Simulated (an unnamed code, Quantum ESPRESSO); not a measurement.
# ZnS (F-43m): third-order response, part 2 of 3

Wanted: vibrational spectra of ZnS (F-43m) from linear and non-linear response.

Quantum ESPRESSO 8.0 development, patched; DFT LDA, scalar-relativistic, plane waves, PseudoDojo norm-conserving pseudopotentials.

So far. Step 2 (A probe with smearing): A gap of 1.9 eV opens on this mesh, so the crystal is taken as an insulator; the start stands at -4.6 GPa. Step 4 (Ground state): The cell stands at 0.001 GPa, close enough for phonons. The relaxed cell has a = 5.295 Å (conventional setting).

The database entry behind the starting cell differs from later determinations by our own check (about 0.1 % short), so it need not match the best structure at ambient conditions.

### Step 5. Linear response at Γ

At q = 0 one unit cell holds all displacements; symmetry groups them into irreducible representations that are solved one by one. The response to a field gives ε∞ and the Born charges, which polar modes need. Third-order response adds the Raman tensors.

Input file ph.in:

```
phonons
 &inputph
    prefix='x',
    outdir='./tmp',
    fildyn='g.dyn',
    tr2_ph=1.0d-18,
    epsil=.true.,
    lraman=.true.,
    elop=.true.,
 /
0.000000000000 0.000000000000 0.000000000000
```

Started as:

```bash
$ OMP_NUM_THREADS=1 mpirun -n 8 ph.x -nk 8 -in ph.in > ph.out
```

The program printed:

```text
[banners, grids, parts of the stress and lines that vanish by symmetry left out]
[banner, memory and clock lines left out]
Program PHONON v.8.0dev

     Dynamical matrices for q-points given in input
     (   1q-points):
       N         xq(1)         xq(2)         xq(3)
       1   0.000000000   0.000000000   0.000000000

     ./tmp/x.save/

     IMPORTANT: XC functional enforced from input :
     Exchange-correlation= PW
                           (   1   4   0   0   0   0   0)
     Any further DFT definition will be discarded
     Please, verify this is what you really want

     ./tmp/x.save/Zn.upf is read, which differs from the file in pseudo_dir

     In this copy of Zn.upf noise was removed from the local potential

     G-vector sticks info

     Reading collected, re-writing distributed wavefunctions in ./tmp/

     Number and degeneracy of irreps per q-point
       N         xq(1)         xq(2)         xq(3)   N irreps
       1   0.000000000   0.000000000   0.000000000       2
        3   3

     Calculation of q =    0.0000000   0.0000000   0.0000000

     phonons

     bravais-lattice index     =            2
     lattice parameter (alat)  =      10.0059  a.u.
     unit-cell volume          =     250.4446 (a.u.)^3
     number of atoms/cell      =            2
     number of atomic types    =            2
     kinetic-energy cut-off    =      84.0000  Ry
     charge density cut-off    =     336.0000  Ry
     convergence threshold     =      1.0E-18
     beta                      =       0.7000
     number of iterations used =            4
     Exchange-correlation= PW
                           (   1   4   0   0   0   0   0)

     celldm(1)=   10.00592  celldm(2)=    0.00000  celldm(3)=    0.00000
     celldm(4)=    0.00000  celldm(5)=    0.00000  celldm(6)=    0.00000

     crystal axes: (cart. coord. in units of alat)
               a(1) = ( -0.5000  0.0000  0.5000 )
               a(2) = (  0.0000  0.5000  0.5000 )
               a(3) = ( -0.5000  0.5000  0.0000 )

     reciprocal axes: (cart. coord. in units 2 pi/alat)
               b(1) = ( -1.0000 -1.0000  1.0000 )
               b(2) = (  1.0000  1.0000  1.0000 )
               b(3) = ( -1.0000  1.0000 -1.0000 )

     Atoms inside the unit cell:

     Cartesian axes

     site n.  atom      mass           positions (alat units)
        1  Zn     65.3800   tau(    1) = (   -0.25000    0.25000    0.25000  )
        2  S      32.0600   tau(    2) = (    0.00000    0.00000    0.00000  )

     Computing dynamical matrix for
                    q = (   0.0000000   0.0000000   0.0000000 )

     25 Sym.Ops. (with q -> -q+G )

     G cutoff =  852.1067  (  26229 G-vectors)     FFT grid: ( 45, 45, 45)
     number of k points=    72
                       cart. coord. in units 2pi/alat
        k(    1) = (   0.0000000   0.0000000   0.0000000), wk =   0.0011574
        k(    2) = (  -0.0833333   0.0833333  -0.0833333), wk =   0.0092593
        k(    3) = (  -0.1666667   0.1666667  -0.1666667), wk =   0.0092593
        [... further k-points left out ...]

     PseudoPot. # 1 for Zn read from file:
     ./pseudo/Zn.upf
     Pseudo is Norm-conserving + core correction, Zval = 20.0

     PseudoPot. # 2 for S  read from file:
     ./pseudo/S.upf
     Pseudo is Norm-conserving + core correction, Zval =  6.0

     Mode symmetry, T_d (-43m)  point group:

     Electric field:
     Dielectric constant
     Born effective charges as d Force / d E
     Raman tensor
     Electro-optic tensor

     Atomic displacements:
     There are    2 irreducible representations

     Representation     1      3 modes -  To be done

     Representation     2      3 modes -  To be done

     Alpha used in Ewald sum =   2.8000

     Electric Fields Calculation

     The passes end when |ddv_scf|^2 is under  6.1E-20 (on this mesh; tr2_ph alone asks  1.0E-18)

      iter #   1   av.it.:   8.7
      thresh= 1.000E-02 alpha_mix =  0.700 |ddv_scf|^2 =  6.683E-08

      [... iterations left out ...]
      iter #   8   av.it.:  18.6
      thresh= 2.841E-10 alpha_mix =  0.700 |ddv_scf|^2 =  3.756E-20

     End of electric fields calculation

          Dielectric constant in cartesian axis

          (       6.222541235       0.000000000       0.000000000 )
          (       0.000000000       6.222541235       0.000000000 )
          (       0.000000000      -0.000000000       6.222541235 )

          Effective charges (d Force / dE) in cartesian axis without acoustic sum rule applied (asr)

           atom    1  Zn    Mean Z*:        1.90564
      Ex  (        1.90564       -0.00000       -0.00000 )
      Ey  (       -0.00000        1.90564        0.00000 )
      Ez  (       -0.00000        0.00000        1.90564 )
           atom    2  S     Mean Z*:       -1.90639
      Ex  (       -1.90639       -0.00000        0.00000 )
      Ey  (       -0.00000       -1.90639        0.00000 )
      Ez  (        0.00000        0.00000       -1.90639 )

          Effective charges Sum: Mean:       -0.00075
             -0.00075       -0.00000       -0.00000
             -0.00000       -0.00075        0.00000
             -0.00000        0.00000       -0.00075

          Effective charges (d Force / dE) in cartesian axis with asr applied:
           atom    1  Zn    Mean Z*:        1.90602
      E*x (        1.90602       -0.00000       -0.00000 )
      E*y (       -0.00000        1.90602        0.00000 )
      E*z (       -0.00000        0.00000        1.90602 )
           atom    2  S     Mean Z*:       -1.90602
      E*x (       -1.90602        0.00000        0.00000 )
      E*y (        0.00000       -1.90602       -0.00000 )
      E*z (        0.00000       -0.00000       -1.90602 )

     Calling punch_plot_e
     Writing on file  drho

     Computing Pc [DH,Drho] |psi>

     Derivative coefficient:  0.001000    Threshold: 1.00E-12
     Message from routine dhdrhopsi:
     some bands at k + dk did not converge to eth_ns: the Raman tensors may be inaccurate, compare with a run at another eth_ns or dek
     Non-scf  u_k: avg # of iterations = 20.4
     Non-scf Du_k: avg # of iterations = 43.5

          Dielectric constant from finite-differences

          (       6.222511383       0.000000000       0.000000000 )
          (       0.000000000       6.222511383      -0.000000000 )
          (       0.000000000      -0.000000000       6.222511383 )

              Electro-optic tensor is defined as
            the derivative of the dielectric tensor
              with respect to one electric field
                 units are Rydberg a.u.

            to obtain the static chi^2 multiply by 1/2

            to convert to pm/Volt multiply per 2.7502

          Electro-optic tensor in cartesian axis:

          (       0.000000000       0.000000000       0.000000000 )
          (      -0.000000000      -0.000000000      15.965172936 )
          (       0.000000000      15.965172936       0.000000000 )

          (       0.000000000       0.000000000      15.965172936 )
          (       0.000000000      -0.000000000      -0.000000000 )
          (      15.965172936       0.000000000      -0.000000000 )

          (       0.000000000      15.965172936       0.000000000 )
          (      15.965172936       0.000000000      -0.000000000 )
          (       0.000000000      -0.000000000       0.000000000 )

          Electro-optic tensor: contribution #   1

          (       0.000000000       0.000000000       0.000000000 )
          (       0.000000000       0.000000000      15.784239062 )
          (       0.000000000      15.784239062       0.000000000 )

          (       0.000000000       0.000000000      15.784239062 )
          (       0.000000000       0.000000000      -0.000000000 )
          (      15.784239062      -0.000000000      -0.000000000 )

          (       0.000000000      15.784239062       0.000000000 )
          (      15.784239062      -0.000000000      -0.000000000 )
          (       0.000000000      -0.000000000       0.000000000 )

          Electro-optic tensor: contribution #   2

          (       0.000000000       0.000000000      -0.000000000 )
          (      -0.000000000      -0.000000000       0.180933873 )
          (      -0.000000000       0.180933873      -0.000000000 )

          (       0.000000000       0.000000000       0.180933873 )
          (       0.000000000       0.000000000      -0.000000000 )
          (       0.180933873       0.000000000       0.000000000 )

          (      -0.000000000       0.180933873      -0.000000000 )
          (       0.180933873       0.000000000      -0.000000000 )
          (      -0.000000000      -0.000000000      -0.000000000 )

     Computing Second order response

      iter #   1   av.it.:  13.5
      thresh= 1.000E-02 alpha_mix =  0.700 |ddv_scf|^2 =  3.236E-07

      [... iterations left out ...]
      iter #  13   av.it.:  19.4
      thresh= 2.032E-11 alpha_mix =  0.700 |ddv_scf|^2 =  3.592E-21

          Raman tensor (au^-1) in cartesian axis

           atom      1
          (      -0.000000000       0.000000000      -0.000000000 )
          (       0.000000000       0.000000000       0.158253857 )
          (      -0.000000000       0.158253857       0.000000000 )

          (      -0.000000000      -0.000000000       0.158253857 )
          (      -0.000000000      -0.000000000       0.000000000 )
          (       0.158253857      -0.000000000      -0.000000000 )

          (       0.000000000       0.158253857       0.000000000 )
          (       0.158253857      -0.000000000       0.000000000 )
          (       0.000000000      -0.000000000       0.000000000 )

           atom      2
          (      -0.000000000       0.000000000       0.000000000 )
          (       0.000000000       0.000000000      -0.157923282 )
          (       0.000000000      -0.157923282       0.000000000 )

          (      -0.000000000       0.000000000      -0.157923282 )
          (       0.000000000       0.000000000       0.000000000 )
          (      -0.157923282       0.000000000       0.000000000 )

          (       0.000000000      -0.157923282      -0.000000000 )
          (      -0.157923282      -0.000000000       0.000000000 )
          (      -0.000000000       0.000000000      -0.000000000 )

     Raman tensor (A^2)

     atom #    1    pol.  1
     -0.180717859290E-14      0.351108983763E-14     -0.242678268189E-14
      0.180717859290E-15      0.438886229704E-15      0.883198554763E+00
     -0.118757450390E-14      0.883198554763E+00      0.671237763077E-15
     atom #    1    pol.  2
     -0.392415923029E-14     -0.366599085988E-14      0.883198554763E+00
     -0.180717859290E-15     -0.291730258568E-14      0.229769849669E-14
[...]
atom #    1    pol.  3
[...]
atom #    2    pol.  1
[...]
atom #    2    pol.  2
[...]
atom #    2    pol.  3
[...]
-0.161355231509E-15      0.316256253757E-15     -0.471157276006E-15

     Representation #   1 modes #   1   2   3

     Self-consistent Calculation

     The passes end when |ddv_scf|^2 is under  6.1E-20 (on this mesh; tr2_ph alone asks  1.0E-18)

      iter #   1   av.it.:   8.9
      thresh= 1.000E-02 alpha_mix =  0.700 |ddv_scf|^2 =  1.125E-07

      [... iterations left out ...]
      iter #   8   av.it.:  18.8
      thresh= 2.049E-10 alpha_mix =  0.700 |ddv_scf|^2 =  2.403E-20

     End of self-consistent calculation

     Convergence has been achieved

     Representation #   2 modes #   4   5   6

     Self-consistent Calculation

     The passes end when |ddv_scf|^2 is under  6.1E-20 (on this mesh; tr2_ph alone asks  1.0E-18)

      iter #   1   av.it.:  13.3
      thresh= 1.000E-02 alpha_mix =  0.700 |ddv_scf|^2 =  1.018E-05

      [... iterations left out ...]
      iter #   9   av.it.:  18.6
      thresh= 1.364E-10 alpha_mix =  0.700 |ddv_scf|^2 =  1.266E-20

     End of self-consistent calculation

     Convergence has been achieved

     Number of q in the star =    1
     List of q in the star:
          1   0.000000000   0.000000000   0.000000000

          Dielectric constant in cartesian axis

          (       6.222541235       0.000000000       0.000000000 )
          (       0.000000000       6.222541235       0.000000000 )
          (       0.000000000      -0.000000000       6.222541235 )

          Effective charges (d Force / dE) in cartesian axis without acoustic sum rule applied (asr)

           atom    1  Zn    Mean Z*:        1.90564
      Ex  (        1.90564       -0.00000       -0.00000 )
      Ey  (       -0.00000        1.90564        0.00000 )
      Ez  (       -0.00000        0.00000        1.90564 )
           atom    2  S     Mean Z*:       -1.90639
      Ex  (       -1.90639       -0.00000        0.00000 )
      Ey  (       -0.00000       -1.90639        0.00000 )
      Ez  (        0.00000        0.00000       -1.90639 )

          Effective charges Sum: Mean:       -0.00075
             -0.00075       -0.00000       -0.00000
             -0.00000       -0.00075        0.00000
             -0.00000        0.00000       -0.00075

          Effective charges (d Force / dE) in cartesian axis with asr applied:
           atom    1  Zn    Mean Z*:        1.90602
      E*x (        1.90602       -0.00000       -0.00000 )
      E*y (       -0.00000        1.90602        0.00000 )
      E*z (       -0.00000        0.00000        1.90602 )
           atom    2  S     Mean Z*:       -1.90602
      E*x (       -1.90602        0.00000        0.00000 )
      E*y (        0.00000       -1.90602       -0.00000 )
      E*z (        0.00000       -0.00000       -1.90602 )

     Diagonalizing the dynamical matrix

     q = (    0.000000000   0.000000000   0.000000000 )

 **************************************************************************
     freq (    1) =       0.087799 [THz] =       2.928668 [cm-1]
     freq (    2) =       0.087799 [THz] =       2.928668 [cm-1]
     freq (    3) =       0.087799 [THz] =       2.928668 [cm-1]
     freq (    4) =       8.752300 [THz] =     291.945302 [cm-1]
     freq (    5) =       8.752300 [THz] =     291.945302 [cm-1]
     freq (    6) =       8.752300 [THz] =     291.945302 [cm-1]
 **************************************************************************

     Mode symmetry, T_d (-43m)  point group:

     freq (   1-   3) =          2.9  [cm-1]   --> T_2  G_15 P_4   I+R
     freq (   4-   6) =        291.9  [cm-1]   --> T_2  G_15 P_4   I+R
```

Hardware: 8 MPI ranks of Intel Xeon at 2.70GHz, shared host.

Numbers from this step:

* miss of the charge sum rule: 7.50e-4 e
* largest acoustic frequency at the zone centre before the sum rule: 2.93 cm⁻¹
* highest optical zone-centre mode (no LO-TO term): 291.9 cm⁻¹
* lowest optical zone-centre mode: 291.9 cm⁻¹
* mean high-frequency dielectric constant: 6.223
* largest Born charge in size (third of the trace): 1.906 e

Born charge (rows field, columns displacement), before the sum rule (e), principal values of the symmetric part by kind of site:

```
atom  atoms with these values    low  middle   high   mean
 Zn1                        1   1.91    1.91   1.91   1.91
  S2                        1  -1.91   -1.91  -1.91  -1.91
```

In full for Zn1:

```
1.91 0.00 0.00
0.00 1.91 0.00
0.00 0.00 1.91
```

High-frequency dielectric tensor:

```
6.22 0.00 0.00
0.00 6.22 0.00
0.00 0.00 6.22
```

The acoustic modes at Γ come out as far as 2.9 cm⁻¹ from zero, where they should vanish, a small numerical error; the Born charges miss their sum rule by 7.5e-4 e, which is good.

### Step 6. Zone-centre analysis

A rigid shift of the crystal must cost nothing, but grids and finite bases break this; the acoustic sum rule is imposed before the matrix is diagonalised again. With Born charges the intensities follow, and the static dielectric tensor.

Input file dynmat.in:

```
 &input
    fildyn='g.dyn',
    asr='simple',
    fileig='dynmat.eig',
    lperm=.true.,
 /
```

Started as:

```bash
$ dynmat.x -in dynmat.in > dynmat.out
```

The program printed:

```text
[banner, memory and clock lines left out]
Program DYNMAT v.8.0dev

     Reading Dynamical Matrix from file g.dyn
     ...Force constants read
     ...epsilon and Z* read
     ...Raman cross sections read
     A direction for q was not specified:TO-LO splitting will be absent

     Polarizability (A^3 units)
     multiply by 0.364851 for Clausius-Mossotti correction (not under assume_isolated = 'mt')
        15.423646    0.000000    0.000000
         0.000000   15.423646   -0.000000
         0.000000    0.000000   15.423646

     IR activities are in (D/A)^2/amu units
     Raman activities are in A^4/amu units
     multiply Raman by 0.017720 for Clausius-Mossotti correction (not under assume_isolated = 'mt')

# mode   [cm-1]    [THz]      IR          Raman   depol.fact
    1     -0.00   -0.0000    0.0000         0.0000    0.7500
    2     -0.00   -0.0000    0.0000         0.0000    0.7500
    3      0.00    0.0000    0.0000         0.0000    0.7500
    4    291.94    8.7521    3.8963         0.7594    0.7500
    5    291.94    8.7521    3.8963         0.7594    0.7500
    6    291.94    8.7521    3.8963         0.7594    0.7500

Electronic dielectric permittivity tensor (relative, adimensional)
         6.222541    0.000000    0.000000
         0.000000    6.222541   -0.000000
         0.000000    0.000000    6.222541

 ... with zone-center polar mode contributions
         8.849814    0.000000    0.000000
         0.000000    8.849814   -0.000000
         0.000000   -0.000000    8.849814
```

Read from the output:

| Quantity | Value |
| --- | --- |
| mean static dielectric constant | 8.850 |

Unit eigenvectors of the mass-weighted matrix after the sum rule; no LO-TO term. Modes at Γ, with each element's share of the kinetic energy:

| mode | frequency (cm⁻¹) | symmetry | Zn % | S % |
| --- | --- | --- | --- | --- |
| 1 | 0.0 | acoustic | 67 | 33 |
| 2 | 0.0 | acoustic | 67 | 33 |
| 3 | 0.0 | acoustic | 67 | 33 |
| 4 | 291.9 | T2 | 33 | 67 |
| 5 | 291.9 | T2 | 33 | 67 |
| 6 | 291.9 | T2 | 33 | 67 |

Displacements in mode 5 (291.9 cm⁻¹), the largest set to 1:
```
Zn1 -0.02 -0.49  0.07
S2   0.05  1.00 -0.15
```

Degenerate modes summed, no LO-TO term. Lines of the infrared spectrum (strongest = 100):

```
position (cm⁻¹)  lines merged  label  IR intensity, relative
            292             3     T2                     100
```

Degenerate modes summed. Raman lines, with heights relative to the strongest:

| position (cm⁻¹) | lines merged | label | Raman activity, relative |
| --- | --- | --- | --- |
| 292 | 3 | T2 | 100 |

Static dielectric tensor (ions relaxed, fixed cell):

```
8.85 0.00 0.00
0.00 8.85 0.00
0.00 0.00 8.85
```

The rule moves no optical mode by more than 0.1 cm⁻¹.

### Step 7. Sum rules set otherwise (asr crystal)

The rule can be imposed in more than one way; the choices should agree where the raw error is small.

Input file dynmat.in:

```
 &input
    fildyn='g.dyn',
    asr='crystal',
    fileig='dynmat.eig',
    lperm=.true.,
 /
```

Started as:

```bash
$ dynmat.x -in dynmat.in > dynmat.out
```

The program printed:

```text
[banner, memory and clock lines left out]
Program DYNMAT v.8.0dev

     Reading Dynamical Matrix from file g.dyn
     ...Force constants read
     ...epsilon and Z* read
     ...Raman cross sections read
     Acoustic Sum Rule: || Z*(ASR) - Z*(orig)|| =    9.185076E-04
     Acoustic Sum Rule: ||dyn(ASR) - dyn(orig)||=    1.017210E-04
     A direction for q was not specified:TO-LO splitting will be absent

     Polarizability (A^3 units)
     multiply by 0.364851 for Clausius-Mossotti correction (not under assume_isolated = 'mt')
        15.423646    0.000000    0.000000
         0.000000   15.423646   -0.000000
         0.000000    0.000000   15.423646

     IR activities are in (D/A)^2/amu units
     Raman activities are in A^4/amu units
     multiply Raman by 0.017720 for Clausius-Mossotti correction (not under assume_isolated = 'mt')

# mode   [cm-1]    [THz]      IR          Raman   depol.fact
    1     -0.00   -0.0000    0.0000         0.0000    0.7500
    2     -0.00   -0.0000    0.0000         0.0000    0.7500
    3     -0.00   -0.0000    0.0000         0.0000    0.7500
    4    291.96    8.7526    3.8963         0.7594    0.7500
    5    291.96    8.7526    3.8963         0.7594    0.7500
    6    291.96    8.7526    3.8963         0.7594    0.7500

Electronic dielectric permittivity tensor (relative, adimensional)
         6.222541    0.000000    0.000000
         0.000000    6.222541   -0.000000
         0.000000    0.000000    6.222541

 ... with zone-center polar mode contributions
         8.849515    0.000000    0.000000
         0.000000    8.849515    0.000000
         0.000000    0.000000    8.849515
```

Read from the output:

- highest optical zone-centre mode (no LO-TO term): 292.0 cm⁻¹
- lowest optical zone-centre mode: 292.0 cm⁻¹

Zone-centre frequencies as printed; negative means imaginary. Modes:

```csv
mode,frequency (cm⁻¹)
1,0
2,0
3,0
4,292
5,292
6,292
```

Against the first rule no mode moves by more than 0.1 cm⁻¹.

[end of part 2 of 3]

[Host names and launcher messages were left out of these logs when they were recorded.]

[Logs are printed without paths, hosts, clocks, repeated set-up lines and the standing remarks that a program may print on its own settings, such as how far it seeks lower states.]

[Hosts, paths, dates, database ids (printed as entryN), source tags and the programs' standing remarks are cut or masked in the printed files.]
